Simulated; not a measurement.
# CaSe(001) slab, 2 layers: relaxing the cell for a phonon run

Aim: bring CaSe(001) slab, 2 layers to small forces and stress, as phonons need.

Main program and level: unnamed code; DFT PBEsol, scalar-relativistic, plane waves, PAW; PAW set soft_1.

### 1. The starting structure

The cell holds 4 atoms: 2 Ca and 2 Se. Cell: a = 4.186 Å, b = 4.186 Å, c = 15.960 Å, α = 90.0°, β = 90.0°, γ = 90.0°. Vacuum lies along c.

### 2. A coarse first look

A quick single point on a coarse mesh tells whether the cell has a gap and how far it is from rest, which sets the k mesh and smearing that follow.

The program solves this slab on a cell height of its own, 29.7 Å, in place of the one typed.

Contents of input.yaml:

```yaml
crystal:
  lattice:
    - [2.96, 2.96, 0.0]
    - [-2.96, 2.96, 0.0]
    - [0.0, 0.0, 15.96]
  atoms:
    - { symbol: Ca, position: [0.0, 0.0, 0.407268] }
    - { symbol: Ca, position: [0.5, 0.5, 0.592732] }
    - { symbol: Se, position: [0.5, 0.5, 0.407268] }
    - { symbol: Se, position: [0.0, 0.0, 0.592732] }
  periodic: [true, true, false]
kpoints:
  mp_grid: { grid: [4, 4, 1] }
hamiltonian:
  xc: pbesol
  pseudopotentials: { kind: paw, paw: { folder: soft_1 }, xc_functional: pbe }
scf:
  occupations: { method: gaussian, width: 0.1 }
output:
  forces: true
  stress: true
  eigenvalues: true
```

The run is started by

```console
$ dft run input.yaml --threads 4 --pin off --max-ram 16384MiB --backend cpu --events-out ev --progress --plain --runs-dir out
```

Numbers of over 12 decimals in the logs are rounded to 6 here.

What it wrote:

```text
[...]
k-point 1: bands = [... 22 lower, -5.6129, -5.2096, -5.0433, -4.9278, -1.1904 (-1.1904°), -1.0673 (-1.0673°), -0.6626 (-0.6626°), -0.4491 (-0.4491°), ... 2 higher]
  k-point 2: bands = [... 22 lower, -5.3956, -5.3956, -5.3676, -5.3676, -0.5144, -0.5144, 0.4458, 0.4458, ... 2 higher]
  k-point 5: bands = [... 22 lower, -5.6627, -5.6627, -5.1252, -5.1252, -1.5794, -1.5794, 0.3142, 0.3142, ... 2 higher]
  ° read free of the cell's end (the report's vacuum.weakly_bound_levels)
[key lines of the parts left out:]
SCF converged after 8 iterations
Free energy (F): -14443.058002 eV
Fermi energy:    -3.280416 eV
P = ½ c Tr σ = -2.6644 N/m
```

Run time: 2.1 s. Hardware: 4 threads of Arm Neoverse V2, shared host; peak memory 0.82 GiB.

A gap read on the k-mesh alone can miss the band edges.

Numbers from this step:

```yaml
gap_on_the_k_mesh: 2.344 eV
direct_gap_on_mesh: 2.344 eV
area_per_atom: 4.381 Å²
```

The coarse mesh shows a gap of 2.34 eV.

### 3. Bringing the structure to rest

Harmonic phonons are second derivatives at a point where the forces vanish, and they are wanted at zero stress, so atoms and cell are relaxed first.

The program solves this slab on a cell height of its own, 29.7 Å, in place of the one typed.

input.yaml, the sections that differ from step 2:

```yaml
kpoints:
  mp_grid: { grid: [6, 6, 1] }
scf:
  occupations: { method: gaussian, width: 0.02 }
output:
  forces: true
  stress: true
  eigenvalues: true
  write_density: true
  write_potential: true
  elf: true
  volumetric_format: npy
relax:
  adjacent_minimum: "off"
  f_tol: 0.005
  max_steps: 80
  cell: { stress_2d_tol: 0.02 }
# crystal, hamiltonian: as in step 2
```

What it wrote:

```text
[...]
Crystal: 4 atoms, lattice volume = 520.790 Å³
Basis set: ecut = 420 eV, 10067 PW (Γ), exchange–correlation on 60×60×400 points (8 copies of the dense FFT grid, shifted against one another)
Bands: 32, of which v1, the nominal top of the filled ones, is band 26 counted from 1 (25 counted from 0)
Symmetry: 16 space group operations
[...]
k-points: 10 of 36
[...]
SCF iter   1: F=—  HF=-14444.116298 eV  |F-HF|=—  |Δ(HF+E_count)|=         —  Δρ=1.37e-2  dr2=3.48e0  ethr=3.10e-3  ⟨swp⟩=21.7  Hψ=2937  notcnv=0
[...]
SCF iter  10: F=-14443.072238 eV  HF=-14443.072238 eV  |F-HF|=8.00e-11  |Δ(HF+E_count)|=   3.88e-9  Δρ=9.78e-8  dr2=3.81e-11  ethr=1.64e-12  ⟨swp⟩=7.0  Hψ=1844  notcnv=0
SCF 1 converged in 10 iterations: F = -14443.072238 eV  dr2 = 3.81e-11
[...]
relax step   1: F+E_penalty+E_count = -14443.07223812 eV  Δ(F+E_penalty+E_count) = +0.000e0 eV  max|allowed force component| = 5.045e-1 eV/Å  Δτ_max = 0.0000 Å  P = -2.712 N/m  Ω = 520.790 Å³  fix = [c, alpha, beta]  reactions: c +0.000 N/m  (10 SCF iters, dr2 threshold 1.00e-7 eV, accepted)
Crystal: 4 atoms, lattice volume = 503.193 Å³
Basis set: ecut = 420 eV, 9843 PW (Γ), exchange–correlation on 60×60×400 points (8 copies of the dense FFT grid, shifted against one another)
[...]
iter 1 solved again at ethr=7.33e-5 eV; its pass at ethr=3.10e-3 eV (dr2=3.81e-2 eV) is discarded
[...]
SCF iter   7: F=-14443.195908 eV  HF=-14443.195908 eV  |F-HF|=3.46e-8  |Δ(HF+E_count)|=   4.12e-7  Δρ=2.66e-6  dr2=2.61e-8  ethr=6.78e-10  ⟨swp⟩=10.2  Hψ=2494  notcnv=0
the search or the solves at the SCF's close seem to have found levels that the self-consistency loop had missed (the run counts 1). By its estimate they hold under 1e-12 electrons; where the run keeps them, the occupations were computed again with them
SCF 2 converged in 7 iterations: F = -14443.195908 eV  dr2 = 2.61e-8
relax step   2: F+E_penalty+E_count = -14443.19590836 eV  Δ(F+E_penalty+E_count) = -1.237e-1 eV  max|allowed force component| = 2.735e-1 eV/Å  Δτ_max = 0.1958 Å  P = -1.078 N/m  Ω = 503.193 Å³  energy of the carried Pulay correction = +7.283e-5 eV  fix = [c, alpha, beta]  reactions: c +0.000 N/m  (7 SCF iters, dr2 threshold 4.00e-7 eV, accepted)
Crystal: 4 atoms, lattice volume = 496.655 Å³
Basis set: ecut = 420 eV, 9715 PW (Γ), exchange–correlation on 60×60×400 points (8 copies of the dense FFT grid, shifted against one another)
[...]
SCF iter   6: F=-14443.229063 eV  HF=-14443.229063 eV  |F-HF|=4.86e-8  |Δ(HF+E_count)|=   3.59e-8  Δρ=3.64e-6  dr2=4.53e-8  ethr=7.69e-10  ⟨swp⟩=19.2  Hψ=2964  notcnv=0
SCF 3 converged in 6 iterations: F = -14443.229063 eV  dr2 = 4.53e-8
relax step   3: F+E_penalty+E_count = -14443.22906310 eV  Δ(F+E_penalty+E_count) = -3.315e-2 eV  max|allowed force component| = 3.689e-2 eV/Å  Δτ_max = 0.0617 Å  P = -0.515 N/m  Ω = 496.655 Å³  energy of the carried Pulay correction = +1.005e-4 eV  fix = [c, alpha, beta]  reactions: c +0.000 N/m  (6 SCF iters, dr2 threshold 4.00e-7 eV, accepted)
[...]
relax step   4: F+E_penalty+E_count = -14443.23242287 eV  Δ(F+E_penalty+E_count) = -3.360e-3 eV  max|allowed force component| = 7.698e-3 eV/Å  Δτ_max = 0.0111 Å  P = -0.041 N/m  Ω = 491.617 Å³  energy of the carried Pulay correction = +1.221e-4 eV  fix = [c, alpha, beta]  reactions: c +0.000 N/m  (6 SCF iters, dr2 threshold 3.95e-7 eV, accepted)
[...]
relax step   5: F+E_penalty+E_count = -14443.23245058 eV  Δ(F+E_penalty+E_count) = -2.771e-5 eV  max|allowed force component| = 2.981e-3 eV/Å  Δτ_max = 0.0025 Å  P = +0.007 N/m  Ω = 491.227 Å³  energy of the carried Pulay correction = +1.238e-4 eV  fix = [c, alpha, beta]  reactions: c +0.000 N/m  (5 SCF iters, dr2 threshold 3.70e-9 eV, accepted)
[...]
SCF iter   1: F=—  HF=-14443.232247 eV  |F-HF|=—  |Δ(HF+E_count)|=         —  Δρ=1.05e-5  dr2=1.05e-7  ethr=1.29e-6  ⟨swp⟩=5.9  Hψ=3977  notcnv=0  defer=1
eigensolver tolerance schedule: the retry pair's looser diagonalisation over-reported the residual by 6409.35 of it (diagonalisation noise at an unbounded share of the residual, at the tolerance the schedule requests for it); recorded, not acted on — ethr = c·dr2/N_el stays at c = 1.0e-1
[...]
SCF iter   2: F=—  HF=-14443.232296 eV  |F-HF|=—  |Δ(HF+E_count)|=   4.83e-5  Δρ=5.48e-6  dr2=3.77e-8  ethr=2.01e-10  ⟨swp⟩=4.8  Hψ=960  notcnv=0
[...]
SCF iter   6: F=-14443.232296 eV  HF=-14443.232296 eV  |F-HF|=7.28e-11  |Δ(HF+E_count)|=  5.46e-11  Δρ=1.98e-8  dr2=1.27e-12  ethr=1.00e-12  ⟨swp⟩=10.7  Hψ=2019  notcnv=0
SCF 6 converged in 6 iterations: F = -14443.232296 eV  dr2 = 1.27e-12
relax step   6: F+E_penalty+E_count = -14443.23229582 eV  Δ(F+E_penalty+E_count) = +1.548e-4 eV  max|allowed force component| = 2.990e-3 eV/Å  Δτ_max = 0.0000 Å  P = +0.008 N/m  Ω = 491.227 Å³  fix = [c, alpha, beta]  reactions: c +0.000 N/m  stress off target by 7.97e-3 N/m on what of the cell is left free  SCF on the basis re-selected at this cell (its energy is not comparable with the rows above)  (6 SCF iters)
basis re-selected at this cell: Δ(F+E_penalty+E_count) = +1.548e-4 eV, ΔP = +0.001 N/m vs the last step (what re-selecting the basis moved, of the pressure what is left beyond the Pulay correction that the steps carried, after the strain that the cell walked since its last selection, with what the two solves' SCF thresholds leave and, on support functions, any second-order correction that the steps lacked; it is no m [...]
WARN: The output density's exchange-correlation potential varies sharply where the density is thin. Do not read a vacuum level from v_tot or v_xc, or from such a field of the output density. On a cell that repeats whose density bears no net charge and no dipole along the vacuum's axis use v_es (v_loc + v_h of the components); under efield.dipole_correction with no amplitude use v_es + v_field, which holds any externa [...]
SCF converged after 6 iterations
Free energy (F): -14443.232296 eV
[...]
Internal energy: -14443.232296 eV  (E = F + TS)
E sigma→0 (E₀):  -14443.232296 eV
Fermi energy:    -3.787038 eV
[...]
--- Forces (eV/Å), atoms counted from 1 ---
  atom   1  Ca     0.00000000    -0.00000000    -0.00175268
  atom   2  Ca     0.00000000    -0.00000000     0.00175268
  atom   3  Se     0.00000000     0.00000000    -0.00298956
  atom   4  Se     0.00000000     0.00000000     0.00298956
  max |Σ_I F_I| component: 3.03e-28 eV/Å
--- 2D stress c σ (N/m, compression-positive) ---
        0.007972      -0.000000       0.000000
        0.000000       0.007972       0.000000
        0.000000       0.000000       0.000000
  P = ½ c Tr σ = 0.0080 N/m
--- Band table (eV; the first three rows and the last of 10) ---
  k-point 0: bands = [... 22 lower, -5.2385, -5.2385, -4.9039, -4.9039, -2.6703, -1.8107 (-1.8107°), -1.6712 (-1.6712°), -0.6830, ... 2 higher]
  k-point 1: bands = [... 22 lower, -5.6905, -5.5943, -5.4316, -5.1768, -1.9997, -1.5141 (-1.5141°), -1.0815 (-1.0815°), -0.8501 (-0.8501°), ... 2 higher]
  k-point 2: bands = [... 22 lower, -6.1511, -5.7503, -5.7140, -5.6288, -1.1792, -0.9121 (-0.9121°), -0.4846 (-0.4846°), -0.2011 (-0.2011°), ... 2 higher]
  k-point 9: bands = [... 22 lower, -6.2607, -6.2607, -5.5700, -5.5700, -2.1816, -2.1816, 0.4190, 0.4190, ... 2 higher]
  ° read free of the cell's end (the report's vacuum.weakly_bound_levels)
--- Relaxed structure (5 steps of the walk, 5 accepted, 1 SCFs on fresh bases) ---
  F+E_penalty+E_count = -14443.23229582 eV   max|allowed force component| = 2.990e-3 eV/Å   (the final SCF, on the basis selected at the relaxed cell)
  cell:  # Å, volume = 491.2267 Å³
    - [2.874759, 2.874759, 0.0]
    - [-2.874759, 2.874759, 0.0]
    - [0.0, 0.0, 29.720011]
  atoms:
    - { symbol: Ca, position: [0, 0, 0.222845] }
    - { symbol: Ca, position: [0.500000, 0.500000, 0.314167] }
    - { symbol: Se, position: [0.500000, 0.500000, 0.216256] }
    - { symbol: Se, position: [0, 0, 0.320756] }
```

It took 20 s on 4 threads; peak memory 0.87 GiB; 74 s of CPU time.

Relaxation path:

| step | energy less that of the first step (eV) | largest force component (eV/Å) | volume (Å³) |
| --- | --- | --- | --- |
| 1 | 0.0000 | 0.5045 | 520.79 |
| 2 | -0.1237 | 0.2735 | 503.19 |
| 3 | -0.1568 | 0.0369 | 496.65 |
| 4 | -0.1602 | 0.0077 | 491.62 |
| 5 | -0.1602 | 0.0030 | 491.23 |
| 6* | -0.1601 | 0.0030 | 491.23 |

Relaxation steps marked * repeat the geometry before them on a plane-wave basis chosen anew for their cell, so energy and pressure can jump there.

The run keeps the 16 symmetry operations that it works with, so distortions that break them were not tested.

| cell as run | before | after | change |
| --- | --- | --- | --- |
| a (Å) | 4.186 | 4.066 | -2.9 % |
| b (Å) | 4.186 | 4.066 | -2.9 % |

The atoms that moved most (Å, along periodic axes as changes of fractional coordinates times the final cell, across vacuum about the mean position):

| atom | dx | dy | dz | length |
| --- | --- | --- | --- | --- |
| Ca2 | 0.000 | 0.000 | -0.123 | 0.123 |
| Ca1 | 0.000 | 0.000 | 0.123 | 0.123 |
| Se3 | 0.000 | 0.000 | -0.073 | 0.073 |
| Se4 | 0.000 | 0.000 | 0.073 | 0.073 |

Numbers from this step:

```yaml
gap_on_the_k_mesh: 2.234 eV
direct_gap_on_mesh: 2.234 eV
area_per_atom: 4.132 Å²
```

Electrostatic potential energy in the ac plane at fractional y = 0.000, with atoms of Ca and Se within 0.2 Å of it. With pseudopotentials it is smooth inside the atoms' cores, unlike the true potential.

Ten even steps from '_' (-20 eV) to '@' (0 eV), each cell a mean:
```
@@@@@@@@@@@@@@@@@@@@@@@@@@@@
@@@@@@@@@@@@@@@@@@@@@@@@@@@@
@@@@@@@@@@@@@@@@@@@@@@@@@@@@
@@@@@@@@@@@@@@@@@@@@@@@@@@@@
@@@@@@@@@@@@@@@@@@@@@@@@@@@@
@@@@@@@@@@@@@@@@@@@@@@@@@@@@
@@@@@@@@@@@@@@@@@@@@@@@@@@@@
@@@@@@@@@@@@@@@@@@@@@@@@@@@@
@@@@@@@@@@@@@@@@@@@@@@@@@@@@
@@@@@@@@@@@@@@@@@@@@@@@@@@@@
@@@@@@@@@@@@@@@@@@@@@@@@@@@@
@@@@@@@@@@@@@@@@@@@@@@@@@@@@
@@@@@@@@@@@@@@@@@@@@@@@@@@@@
@@@@@@@@@@@@@@@@@@@@@@@@@@@@
@@@@@@@@@@@@@@@@@@@@@@@@@@@@
++==++##@@@@@@@@@@@@%%**====
**==..==%%@@@@@@@@@@##--::++
++++##%%%%@@@@@@@@@@%%##**++
______::**%%@@@@%%%%++..____
====++##%%@@@@@@@@@@%%**++==
@@@@@@@@@@@@@@@@@@@@@@@@@@@@
@@@@@@@@@@@@@@@@@@@@@@@@@@@@
@@@@@@@@@@@@@@@@@@@@@@@@@@@@
@@@@@@@@@@@@@@@@@@@@@@@@@@@@
```
Columns run along a (4.1 Å; values clipped at the 3rd and 97th percentile), rows up along c (29.7 Å). Atoms in or near the plane, at fractional coordinates: Ca at (0.00, 0.22), Se at (0.00, 0.32).

ELF in the ac plane at fractional y = 0.000, with atoms of Ca and Se within 0.2 Å of it. It is the smooth field of the valence electrons, not physical close to the nuclei.

Values, 24 rows by 14 columns, each cell a mean:
```
0.00 0.00 0.00 0.00 0.00 0.00 0.00 0.00 0.00 0.00 0.00 0.00 0.00 0.00
0.00 0.00 0.00 0.00 0.00 0.00 0.00 0.00 0.00 0.00 0.00 0.00 0.00 0.00
0.00 0.00 0.00 0.00 0.00 0.00 0.00 0.00 0.00 0.00 0.00 0.00 0.00 0.00
0.00 0.00 0.00 0.00 0.00 0.00 0.00 0.00 0.00 0.00 0.00 0.00 0.00 0.00
0.00 0.00 0.00 0.00 0.00 0.00 0.00 0.00 0.00 0.00 0.00 0.00 0.00 0.00
0.00 0.00 0.00 0.00 0.00 0.00 0.00 0.00 0.00 0.00 0.00 0.00 0.00 0.00
0.00 0.00 0.00 0.00 0.00 0.00 0.00 0.00 0.00 0.00 0.00 0.00 0.00 0.00
0.00 0.00 0.00 0.00 0.00 0.00 0.00 0.00 0.00 0.00 0.00 0.00 0.00 0.00
0.00 0.00 0.00 0.00 0.00 0.00 0.00 0.00 0.00 0.00 0.00 0.00 0.00 0.00
0.00 0.00 0.00 0.00 0.00 0.00 0.00 0.00 0.00 0.00 0.00 0.00 0.00 0.00
0.00 0.00 0.00 0.00 0.00 0.00 0.00 0.00 0.00 0.00 0.00 0.00 0.00 0.00
0.00 0.00 0.00 0.00 0.00 0.00 0.00 0.00 0.00 0.00 0.00 0.00 0.00 0.00
0.00 0.00 0.00 0.00 0.00 0.00 0.00 0.00 0.00 0.00 0.00 0.00 0.00 0.00
0.03 0.03 0.02 0.02 0.01 0.00 0.00 0.00 0.00 0.00 0.01 0.02 0.03 0.03
0.38 0.37 0.33 0.28 0.17 0.08 0.02 0.02 0.04 0.10 0.22 0.29 0.35 0.37
0.68 0.73 0.77 0.75 0.65 0.43 0.14 0.08 0.23 0.50 0.71 0.76 0.76 0.71
0.38 0.51 0.74 0.78 0.72 0.52 0.18 0.11 0.30 0.58 0.76 0.78 0.66 0.46
0.49 0.46 0.37 0.29 0.20 0.12 0.07 0.06 0.08 0.14 0.24 0.31 0.41 0.47
0.81 0.83 0.76 0.42 0.05 0.04 0.09 0.10 0.07 0.04 0.14 0.54 0.82 0.83
0.41 0.36 0.19 0.06 0.03 0.04 0.07 0.07 0.06 0.04 0.03 0.09 0.27 0.38
0.00 0.00 0.00 0.01 0.01 0.01 0.01 0.01 0.01 0.01 0.01 0.00 0.00 0.00
0.00 0.00 0.00 0.00 0.00 0.00 0.00 0.00 0.00 0.00 0.00 0.00 0.00 0.00
0.00 0.00 0.00 0.00 0.00 0.00 0.00 0.00 0.00 0.00 0.00 0.00 0.00 0.00
0.00 0.00 0.00 0.00 0.00 0.00 0.00 0.00 0.00 0.00 0.00 0.00 0.00 0.00
```
Columns run along a (4.1 Å), rows up along c (29.7 Å). Atoms in or near the plane, at fractional coordinates: Ca at (0.00, 0.22), Se at (0.00, 0.32).

Valence density in the ac plane at fractional y = 0.000, with atoms of Ca and Se within 0.2 Å of it. It is the smooth field of the valence electrons, not physical close to the nuclei.

Ten steps, logarithmic in the rise over the least value, from '_' (0 e/Å³) to '@' (22 e/Å³), each cell a mean:
```
____________________________
____________________________
____________________________
____________________________
____________________________
____________________________
____________________________
____________________________
____________________________
____________________________
____________________________
____________________________
____________________________
____________________________
____________________________
++==::....__________....--++
@@%%==::....______..::::++%%
::::..________________....::
****==::____________..--++**
::::..__________________..::
____________________________
____________________________
____________________________
____________________________
```
Columns run along a (4.1 Å), rows up along c (29.7 Å). Atoms in or near the plane, at fractional coordinates: Ca at (0.00, 0.22), Se at (0.00, 0.32).

(Part 1 of 2 ends here.)

[Logs are printed without paths, hosts, clocks, repeated set-up lines and the standing remarks that a program may print on its own settings, such as how far it seeks lower states.]

[Hosts, paths, dates, database ids (printed as entryN), source tags and the programs' standing remarks are cut or masked in the printed files.]
